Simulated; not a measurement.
**linear Y chain: period, moment and channels by functional**

How many channels does the linear Y chain carry, and how sure is the answer?

Program: an electronic-structure code. Level of theory: DFT PBE, plane waves, PAW; relaxation of a chain's period, in the first sound run; inputs show where later runs differ. Results are calculated unless marked as measured.

## (1) The starting structure

The cell holds 1 atom: 1 Y. Cell: a = 7.500 Å, b = 7.500 Å, c = 3.534 Å, α = 90.0°, β = 90.0°, γ = 90.0°. Vacuum lies along a and b. The structure's axis is c.

## (2) Relaxing the period, level PBE, cutoff 420 eV

Band widths follow the bond lengths, so the chain is relaxed first. The atoms and the third cell vector are free; the box across stays fixed as vacuum. Moments are seeded so that a magnetic state can form if it lies lower. A Fermi-Dirac smearing is set since the result may be a metal. The pressure printed is a third of the stress's trace over the whole box, vacuum included; only the stress along the axis is relaxed.

Contents of input.yaml:

```yaml
crystal:
  lattice:
    - [7.5, 0.0, 0.0]
    - [0.0, 7.5, 0.0]
    - [0.0, 0.0, 3.534]
  atoms:
    - { symbol: "Y", position: [0.5, 0.5, 0.0], spin: 1.0 }
magnetization:
  spin_polarized: true
kpoints:
  mp_grid: { grid: [1, 1, 23] }
scf:
  occupations: { method: fermi_dirac, width: 0.05 }
hamiltonian:
  xc: pbe
relax:
  cell: { fix: [a, b, alpha, beta, gamma] }
  max_steps: 60
```

Command:

```bash
dft run input.yaml --threads 4 --pin off --max-ram 8192MiB --backend cpu --events-out ev --progress --plain --runs-dir out
```

Numbers of over 12 decimals in the logs are rounded to 6 here.

Output:

```text
Engine: dft, aarch64-unknown-linux-gnu
Pseudopotentials: kind: paw
Pseudopotential: Y, paw, valence charge 11, recommended cutoff 420 eV (normal), Y.paw
Functional definition: PBE
  parameter kappa = 0.804
  parameter beta = 0.066725
  exchange = pbe_x(kappa = kappa, mu = beta*pi^2/3)
  correlation = pbe_c(beta = beta)
Crystal: 1 atoms, lattice volume = 198.787 Å³
Basis set: ecut = 420 eV, 3891 PW (Γ), exchange–correlation on 108×108×48 points (8 copies of the dense FFT grid, shifted against one another)
Bands: 10, of which v1, the nominal top of the filled ones, is band 6 counted from 1 (5 counted from 0)
Symmetry: 16 space group operations
Space group: P4/mmm (ITA 123), of the structure as read, at distance tolerance 5.8e-5 Å
Magnetic group: BNS 123.339 (UNI 999), of the structure as read, at distance tolerance 5.8e-5 Å
k-points: 12 of 23
Non-local potential: Y, projectors of the file, l = 0: 3, l = 1: 2, l = 2: 2, l = 3: 1
PAW form: soft (Blöchl's): semilocal exchange-correlation on the pseudo side does not see the compensation charge
PAW one-centre angular grid: Y, 590 points (default); XC on 64 Gauss nodes
Initial density: superposition of atomic densities (neutral atoms: chi_scale 0, normalization atom)
Starting moments: Σ|m| = 1 μB on 1 of 1 site
Initial wavefunctions: pseudopotential atomic-orbital guess
Functional: x = pbe(κ = 0.804, μ = 0.219515), c = pbe(β = 0.066725)
SCF iter   1: F=—  HF=-3845.769880 eV  |F-HF|=—  |Δ(HF+E_count)|=         —  Δρ=9.30e-3 (↑9.30e-3 ↓4.53e-3)  dr2=8.50e-1  dr2_m=1.86e-2  M=1.203 μB ∫|m|=1.203 μB  β_m=0.30  ethr=3.10e-3  ⟨swp⟩=3.8  Hψ=1313  notcnv=0
Mixer restart at iter 1: flushing history
preconditioner: auto → LDOS  [metal: Δε(μ)=0.067 eV  Ē_g=1.902 eV  σ=0.050 eV  W_gap=0.32  n_scr=12 (ndim 8)  ℏωp=4.6 eV  f_vac=0.454  D(μ)=3.90/eV (n_scr^D=22)]
spin=Collinear: LDOS preconditioning applied to the charge; magnetization (m = ρ↑ − ρ↓) channel mixes plain (no charge-response kernel on spin).
SCF iter   2: F=—  HF=-3845.722062 eV  |F-HF|=—  |Δ(HF+E_count)|=   4.78e-2  Δρ=7.01e-3 (↑7.01e-3 ↓3.15e-3)  dr2=4.78e-1  dr2_m=1.26e-2  M=1.287 μB ∫|m|=1.287 μB  β_m=0.65  ethr=3.10e-3  ⟨swp⟩=1.5  Hψ=454  notcnv=0
SCF iter   3: F=—  HF=-3845.689114 eV  |F-HF|=—  |Δ(HF+E_count)|=   3.29e-2  Δρ=1.97e-3 (↑1.97e-3 ↓1.84e-3)  dr2=2.06e-2  dr2_m=1.15e-3  M=1.514 μB ∫|m|=1.514 μB  β_m=0.82  ethr=3.10e-3  ⟨swp⟩=2.7  Hψ=418  notcnv=0
SCF iter   4: F=—  HF=-3845.720196 eV  |F-HF|=—  |Δ(HF+E_count)|=         —  Δρ=5.01e-4 (↑3.50e-4 ↓5.01e-4)  dr2=1.97e-3  dr2_m=8.02e-5  M=1.531 μB ∫|m|=1.531 μB  β_m=0.82  ethr=1.87e-4  ⟨swp⟩=2.1  Hψ=421  notcnv=0
Mixer restart at iter 4: flushing history
SCF iter   5: F=—  HF=-3845.720827 eV  |F-HF|=—  |Δ(HF+E_count)|=   6.31e-4  Δρ=1.76e-4 (↑1.76e-4 ↓1.58e-4)  dr2=2.15e-4  dr2_m=1.86e-5  M=1.526 μB ∫|m|=1.526 μB  β_m=0.91  ethr=1.79e-5  ⟨swp⟩=2.7  Hψ=401  notcnv=0
SCF iter   6: F=—  HF=-3845.721138 eV  |F-HF|=—  |Δ(HF+E_count)|=   3.11e-4  Δρ=7.57e-5 (↑3.89e-5 ↓7.57e-5)  dr2=4.82e-5  dr2_m=2.51e-6  M=1.525 μB ∫|m|=1.525 μB  β_m=0.96  ethr=1.95e-6  ⟨swp⟩=2.2  Hψ=328  notcnv=0
SCF iter   7: F=—  HF=-3845.721192 eV  |F-HF|=—  |Δ(HF+E_count)|=   5.37e-5  Δρ=1.68e-5 (↑1.63e-5 ↓1.68e-5)  dr2=1.11e-6  dr2_m=4.11e-7  M=1.524 μB ∫|m|=1.524 μB  β_m=0.98  ethr=4.38e-7  ⟨swp⟩=2.2  Hψ=329  notcnv=0
SCF iter   8: F=—  HF=-3845.721197 eV  |F-HF|=—  |Δ(HF+E_count)|=   5.39e-6  Δρ=6.61e-6 (↑6.61e-6 ↓5.33e-6)  dr2=6.01e-8  dr2_m=4.88e-8  M=1.524 μB ∫|m|=1.524 μB  β_m=0.99  ethr=1.01e-8  ⟨swp⟩=2.5  Hψ=385  notcnv=0
SCF iter   9: F=—  HF=-3845.721197 eV  |F-HF|=—  |Δ(HF+E_count)|=   4.51e-7  Δρ=1.97e-6 (↑1.97e-6 ↓1.32e-6)  dr2=9.22e-9  dr2_m=2.88e-9  M=1.524 μB ∫|m|=1.524 μB  β_m=0.98  ethr=5.46e-10  ⟨swp⟩=2.4  Hψ=412  notcnv=0
SCF iter  10: F=-3845.721197 eV  HF=-3845.721197 eV  |F-HF|=1.17e-9  |Δ(HF+E_count)|=   2.30e-8  Δρ=4.62e-7 (↑4.62e-7 ↓1.87e-7)  dr2=6.03e-10  dr2_m=1.30e-10  M=1.524 μB ∫|m|=1.524 μB  ethr=8.38e-11  ⟨swp⟩=1.8  Hψ=767  notcnv=0
SCF 1 converged in 10 iterations: F = -3845.721197 eV  dr2 = 6.03e-10
  greatest PAW one-centre occupation: 0.994 electrons in one spin orbital (limit 2), on the Y atom at site 0 (counted from 0), in its partial waves of l = 0
relax step   1: F+E_penalty+E_count = -3845.72119737 eV  Δ(F+E_penalty+E_count) = +0.000e0 eV  max|allowed force component| = 0.000e0 eV/Å  Δτ_max = 0.0000 Å  P = -0.838 GPa  Ω = 198.787 Å³  fix = [a, b, alpha, beta, gamma]  reactions: a -0.481, b -0.481 GPa  (10 SCF iters, dr2 threshold 1.00e-7 eV, accepted)
Crystal: 1 atoms, lattice volume = 193.925 Å³
Basis set: ecut = 420 eV, 3795 PW (Γ), exchange–correlation on 108×108×48 points (8 copies of the dense FFT grid, shifted against one another)
Initial density: handed on by an earlier stage of this run
Starting moments: Σ|m| = 1 μB on 1 of 1 site; this step starts from the density that it was given
Initial wavefunctions: those handed on with the density
iter 1 solved again at ethr=3.12e-5 eV; its pass at ethr=3.10e-3 eV (dr2=3.44e-3 eV) is discarded
SCF iter   1: F=—  HF=-3845.762743 eV  |F-HF|=—  |Δ(HF+E_count)|=         —  Δρ=6.64e-4 (↑6.64e-4 ↓2.91e-4)  dr2=3.62e-3  dr2_m=1.70e-4  M=1.526 μB ∫|m|=1.526 μB  β_m=0.65  ethr=3.12e-5  ⟨swp⟩=1.3  Hψ=1729  notcnv=0
preconditioner: auto → LDOS  [metal: Δε(μ)=0.072 eV  Ē_g=1.864 eV  σ=0.050 eV  W_gap=0.34  n_scr=8 (ndim 8)  ℏωp=4.6 eV  f_vac=0.440  D(μ)=1.94/eV (n_scr^D=8)]
spin=Collinear: LDOS preconditioning applied to the charge; magnetization (m = ρ↑ − ρ↓) channel mixes plain (no charge-response kernel on spin).
SCF iter   2: F=—  HF=-3845.764341 eV  |F-HF|=—  |Δ(HF+E_count)|=   1.60e-3  Δρ=4.00e-4 (↑4.00e-4 ↓1.20e-4)  dr2=6.18e-4  dr2_m=6.26e-5  M=1.534 μB ∫|m|=1.534 μB  β_m=0.58  ethr=3.12e-5  ⟨swp⟩=2.1  Hψ=301  notcnv=0
SCF iter   3: F=—  HF=-3845.764380 eV  |F-HF|=—  |Δ(HF+E_count)|=   3.92e-5  Δρ=1.72e-4 (↑1.72e-4 ↓1.02e-4)  dr2=1.01e-4  dr2_m=1.32e-5  M=1.539 μB ∫|m|=1.539 μB  β_m=0.77  ethr=5.62e-6  ⟨swp⟩=1.8  Hψ=268  notcnv=0
SCF iter   4: F=—  HF=-3845.764491 eV  |F-HF|=—  |Δ(HF+E_count)|=   1.11e-4  Δρ=3.75e-5 (↑3.75e-5 ↓3.07e-5)  dr2=6.33e-6  dr2_m=3.99e-7  M=1.541 μB ∫|m|=1.541 μB  β_m=0.84  ethr=9.21e-7  ⟨swp⟩=2.2  Hψ=344  notcnv=0
SCF iter   5: F=—  HF=-3845.764503 eV  |F-HF|=—  |Δ(HF+E_count)|=   1.12e-5  Δρ=9.67e-6 (↑8.36e-6 ↓9.67e-6)  dr2=5.23e-7  dr2_m=3.60e-8  M=1.540 μB ∫|m|=1.540 μB  β_m=0.92  ethr=5.76e-8  ⟨swp⟩=2.3  Hψ=309  notcnv=0
iter 6 did not close the SCF: its close was put off for a magnetic moment that had not settled (scf_convergence_deferred on its scf_iter line)
[...]
SCF iter   7: F=-3845.819704 eV  HF=-3845.819704 eV  |F-HF|=2.00e-8  |Δ(HF+E_count)|=   2.82e-7  Δρ=2.19e-6 (↑1.74e-6 ↓2.19e-6)  dr2=1.32e-8  dr2_m=5.31e-9  M=1.651 μB ∫|m|=1.651 μB  β_m=0.95  ethr=9.09e-10  ⟨swp⟩=2.6  Hψ=895  notcnv=0
iter 8 did not close the SCF: its close was put off for a magnetic moment that had not settled (scf_convergence_deferred on its scf_iter line)
SCF iter   8: F=-3845.819704 eV  HF=-3845.819704 eV  |F-HF|=2.28e-9  |Δ(HF+E_count)|=   3.81e-8  Δρ=6.50e-7 (↑5.27e-7 ↓6.50e-7)  dr2=3.72e-10  dr2_m=5.54e-10  M=1.651 μB ∫|m|=1.651 μB  β_m=0.98  ethr=1.20e-10  ⟨swp⟩=1.5  Hψ=815  notcnv=0
SCF iter   9: F=-3845.819704 eV  HF=-3845.819704 eV  |F-HF|=1.01e-10  |Δ(HF+E_count)|=   4.20e-9  Δρ=1.97e-7 (↑1.97e-7 ↓7.80e-8)  dr2=4.69e-11  dr2_m=2.41e-11  M=1.651 μB ∫|m|=1.651 μB  ethr=3.39e-12  ⟨swp⟩=1.0  Hψ=760  notcnv=0
SCF 3 converged in 9 iterations: F = -3845.819704 eV  dr2 = 4.69e-11
relax step   3: F+E_penalty+E_count = -3845.81970380 eV  Δ(F+E_penalty+E_count) = -5.520e-2 eV  max|allowed force component| = 0.000e0 eV/Å  Δτ_max = 0.0000 Å  P = -0.483 GPa  Ω = 184.234 Å³  energy of the carried Pulay correction = +3.758e-5 eV  fix = [a, b, alpha, beta, gamma]  reactions: a -0.494, b -0.494 GPa  (9 SCF iters, dr2 threshold 1.00e-7 eV, accepted)
[...]
relax step   4: F+E_penalty+E_count = -3845.83177204 eV  Δ(F+E_penalty+E_count) = -1.207e-2 eV  max|allowed force component| = 0.000e0 eV/Å  Δτ_max = 0.0000 Å  P = -0.595 GPa  Ω = 178.782 Å³  energy of the carried Pulay correction = +5.258e-5 eV  fix = [a, b, alpha, beta, gamma]  reactions: a -0.472, b -0.472 GPa  (63 SCF iters, dr2 threshold 1.00e-7 eV, accepted)
[...]
relax step   5: F+E_penalty+E_count = -3845.87207257 eV  Δ(F+E_penalty+E_count) = -4.030e-2 eV  max|allowed force component| = 0.000e0 eV/Å  Δτ_max = 0.0000 Å  P = -0.400 GPa  Ω = 169.092 Å³  energy of the carried Pulay correction = +8.059e-5 eV  fix = [a, b, alpha, beta, gamma]  reactions: a -0.522, b -0.522 GPa  (12 SCF iters, dr2 threshold 1.00e-7 eV, accepted)
[...]
relax step   6: F+E_penalty+E_count = -3845.87185050 eV  Δ(F+E_penalty+E_count) = +2.221e-4 eV  max|allowed force component| = 0.000e0 eV/Å  Δτ_max = 0.0000 Å  P = -0.296 GPa  Ω = 166.871 Å³  energy of the carried Pulay correction = +8.726e-5 eV  fix = [a, b, alpha, beta, gamma]  (10 SCF iters, dr2 threshold 6.12e-8 eV, rejected (line search))
[...]
relax step   7: F+E_penalty+E_count = -3845.87255866 eV  Δ(F+E_penalty+E_count) = -4.861e-4 eV  max|allowed force component| = 0.000e0 eV/Å  Δτ_max = 0.0000 Å  P = -0.350 GPa  Ω = 168.067 Å³  energy of the carried Pulay correction = +8.366e-5 eV  fix = [a, b, alpha, beta, gamma]  reactions: a -0.528, b -0.528 GPa  (9 SCF iters, accepted)
Basis set: ecut = 420 eV, 3289 PW (Γ), exchange–correlation on 108×108×40 points (8 copies of the dense FFT grid, shifted against one another)
Initial wavefunctions: pseudopotential atomic-orbital guess (no wavefunctions were taken with the density)
iter 1 solved again at ethr=6.09e-8 eV; its pass at ethr=3.10e-3 eV (dr2=6.70e-6 eV) is discarded
SCF iter   1: F=—  HF=-3845.872485 eV  |F-HF|=—  |Δ(HF+E_count)|=         —  Δρ=7.21e-6 (↑7.19e-6 ↓7.21e-6)  dr2=3.74e-8  dr2_m=2.93e-12  M=-0.000 μB ∫|m|=0.000 μB  β_m=0.65  ethr=6.09e-8  ⟨swp⟩=3.9  Hψ=2202  notcnv=0
preconditioner: auto → none  [insulator: Δε(μ)=0.221 eV  Ē_g=2.042 eV  σ=0.050 eV  W_gap=0.65  n_scr=12 (ndim 8)  ℏωp=5.0 eV  f_vac=0.468  D(μ)=2.32/eV (n_scr^D=8)  ε∞_Penn≈6.9]
SCF iter   2: F=—  HF=-3845.872485 eV  |F-HF|=—  |Δ(HF+E_count)|=   2.09e-7  Δρ=2.51e-6 (↑2.50e-6 ↓2.51e-6)  dr2=5.37e-9  dr2_m=1.57e-12  M=-0.000 μB ∫|m|=0.000 μB  β_m=0.60  ethr=3.40e-10  ⟨swp⟩=2.1  Hψ=376  notcnv=0
SCF iter   3: F=—  HF=-3845.872485 eV  |F-HF|=—  |Δ(HF+E_count)|=   2.78e-8  Δρ=4.83e-7 (↑4.77e-7 ↓4.83e-7)  dr2=3.30e-10  dr2_m=7.78e-13  M=-0.000 μB ∫|m|=0.000 μB  β_m=0.57  ethr=4.88e-11  ⟨swp⟩=3.0  Hψ=375  notcnv=0
SCF iter   4: F=—  HF=-3845.872485 eV  |F-HF|=—  |Δ(HF+E_count)|=  8.30e-10  Δρ=7.20e-8 (↑6.48e-8 ↓7.20e-8)  dr2=8.29e-12  dr2_m=4.51e-13  M=-0.000 μB ∫|m|=0.000 μB  β_m=0.74  ethr=3.00e-12  ⟨swp⟩=3.0  Hψ=406  notcnv=0
SCF iter   5: F=-3845.872485 eV  HF=-3845.872485 eV  |F-HF|=9.09e-13  |Δ(HF+E_count)|=  3.55e-11  Δρ=1.21e-8 (↑1.10e-8 ↓1.21e-8)  dr2=2.33e-13  dr2_m=1.39e-13  M=-0.000 μB ∫|m|=0.000 μB  ethr=1.00e-12  ⟨swp⟩=4.0  Hψ=889  notcnv=0
the starting moments were not kept: the SCF closed with an absolute magnetisation of 2.3e-6 μB, where they sum to 1 μB in size (1 site). That is at most 0.1 of that sum. Measured as dr2_m measures the in/out step, that magnetisation stands 1.2e-12 eV from none, at or under the dr2_threshold of 1.0e-11 eV: it is no larger than a step whose dr2_m would equal this threshold.
SCF 8 converged in 5 iterations: F = -3845.872485 eV  dr2 = 2.33e-13
relax step   8: F+E_penalty+E_count = -3845.87248514 eV  Δ(F+E_penalty+E_count) = +7.352e-5 eV  max|allowed force component| = 0.000e0 eV/Å  Δτ_max = 0.0000 Å  P = -0.350 GPa  Ω = 168.067 Å³  fix = [a, b, alpha, beta, gamma]  reactions: a -0.528, b -0.528 GPa  stress off target by 4.79e-3 GPa on what of the cell is left free  SCF on the basis re-selected at this cell (its energy is not comparable with the rows above)  (5 SCF iters)
basis re-selected at this cell: Δ(F+E_penalty+E_count) = +7.352e-5 eV, ΔP = -0.000 GPa vs the last step (what re-selecting the basis moved, of the pressure what is left beyond the Pulay correction that the steps carried, after the strain that the cell walked since its last selection, with what the two solves' SCF thresholds leave and, on support functions, any second-order correction that the steps lacked; it is no measure of the basis error at this ecutwfc). The dense FFT grid was sized anew with the basis: this SCF ran on 54×54×20 points, the steps before it on 54×54×24, so part of this shift can come from that change (see relax.cell in the input reference). [rest of the remark cut]
SCF converged after 5 iterations
Magnetization: -0.0000 μB (5.5000 up, 5.5000 down)
Absolute magnetization: 0.0000 μB (∫|ρ↑−ρ↓|, with the PAW one-centre terms)
Spin contamination: 0.0000 ħ² per cell (⟨S²⟩ above its minimum at these occupations)
Per-site moments (μB) at R_I (Å): [(-1.2740375731735766e-6, 1.232491)]
Free energy (F): -3845.872485 eV
Harris-Foulkes:  -3845.872485 eV  (|F-HF|=9.09e-13)
Internal energy: -3845.852870 eV  (E = F + TS)
E sigma→0 (E₀):  -3845.862678 eV
Entropy (-TS):   -0.019615 eV (-19.615 meV/atom)
Fermi energy:    -0.422438 eV
--- Per-component energies (eV) ---
  E_band       = -234.809498
  E_kinetic    = 304.261443
  E_local      = -1478.683228  (includes V_loc(G=0)·N_el)
  E_nonlocal   = 51.337062
  E_hartree    = 568.715757
  E_xc         = -170.738752
  E_vxc        = -195.603454  (∫ρ·V_xc dr)
  E_paw        = -2825.604659  (= ΣΔE_a)
  E_vpaw       = -53.552846  (= ΣTr[D̂ρ^β])
  E_aug_tail   = 0.000003  (compensation charges beyond the density's cutoff)
  E_ewald      = -295.140495
  E_smearing   = -0.019615  (= −TS)
  E_closure    = 0.000000  (closes the sum)
  Σ components = -3845.872485   (vs F -3845.872485, Δ=0.00e0)
--- Forces (eV/Å), atoms counted from 1 ---
  atom   1  Y      0.00000000     0.00000000     0.00000000
  max |Σ_I F_I| component: 0.00e0 eV/Å
--- Stress (GPa, compression-positive) ---
       -0.528139       0.000000       0.000000
        0.000000      -0.528139       0.000000
        0.000000       0.000000       0.004789
  P = ⅓ Tr σ = -0.3505 GPa (-3.505 kbar)
--- Relaxed structure (7 steps of the walk, 6 accepted, 1 SCFs on fresh bases) ---
  F+E_penalty+E_count = -3845.87248514 eV   max|allowed force component| = 0.000e0 eV/Å   (the final SCF, on the basis selected at the relaxed cell)
  cell:  # Å, volume = 168.0670 Å³
    - [7.5, 0.0, 0.0]
    - [0.0, 7.5, 0.0]
    - [0.0, 0.0, 2.987858]
  atoms:
    - { symbol: Y, position: [0.5, 0.5, 0.0] }
```

Elapsed: 34 s, on 4 threads of Arm Neoverse N1, shared host; peak memory 0.47 GiB.

Step by step:

| step | energy less that of the first step (eV) | largest force component (eV/Å) | pressure (GPa) | volume (Å³) |
| --- | --- | --- | --- | --- |
| 1 | 0.0000 | 0.0000 | -0.84 | 198.79 |
| 2 | -0.0433 | 0.0000 | -0.75 | 193.92 |
| 3 | -0.0985 | 0.0000 | -0.48 | 184.23 |
| 4 | -0.1106 | 0.0000 | -0.59 | 178.78 |
| 5 | -0.1509 | 0.0000 | -0.40 | 169.09 |
| 6 | -0.1507 | 0.0000 | -0.30 | 166.87 |
| 7 | -0.1514 | 0.0000 | -0.35 | 168.07 |
| 8* | -0.1513 | 0.0000 | -0.35 | 168.07 |

Relaxation steps marked * repeat the geometry before them on a plane-wave basis chosen anew for their cell, so energy and pressure can jump there. Relaxation step 6 was tried and not accepted.

| cell as run | before | after | change |
| --- | --- | --- | --- |
| c (Å) | 3.534 | 2.988 | -15.5 % |

Final coordinates:

```xyz
1
Lattice="7.5000 0.0000 0.0000 0.0000 7.5000 0.0000 0.0000 0.0000 2.9879" Properties=species:S:1:pos:R:3
Y     3.7500    3.7500    0.0000
```

Numbers from this step:

- energy at zero smearing: -3845.8627 eV
- cell length along the wire: 2.988 Å

The cell's length comes to 2.988 Å with no moment. That is -15 % against the start, more than a small adjustment.

The cell shrank by 15.5 % in its periodic edges.

(Part 1 of 4 ends here.)

[Logs are printed without paths, hosts, clocks, repeated set-up lines and the standing remarks that a program may print on its own settings, such as how far it seeks lower states.]

[Hosts, paths, dates, database ids (printed as entryN), source tags and the programs' standing remarks are cut or masked in the printed files.]
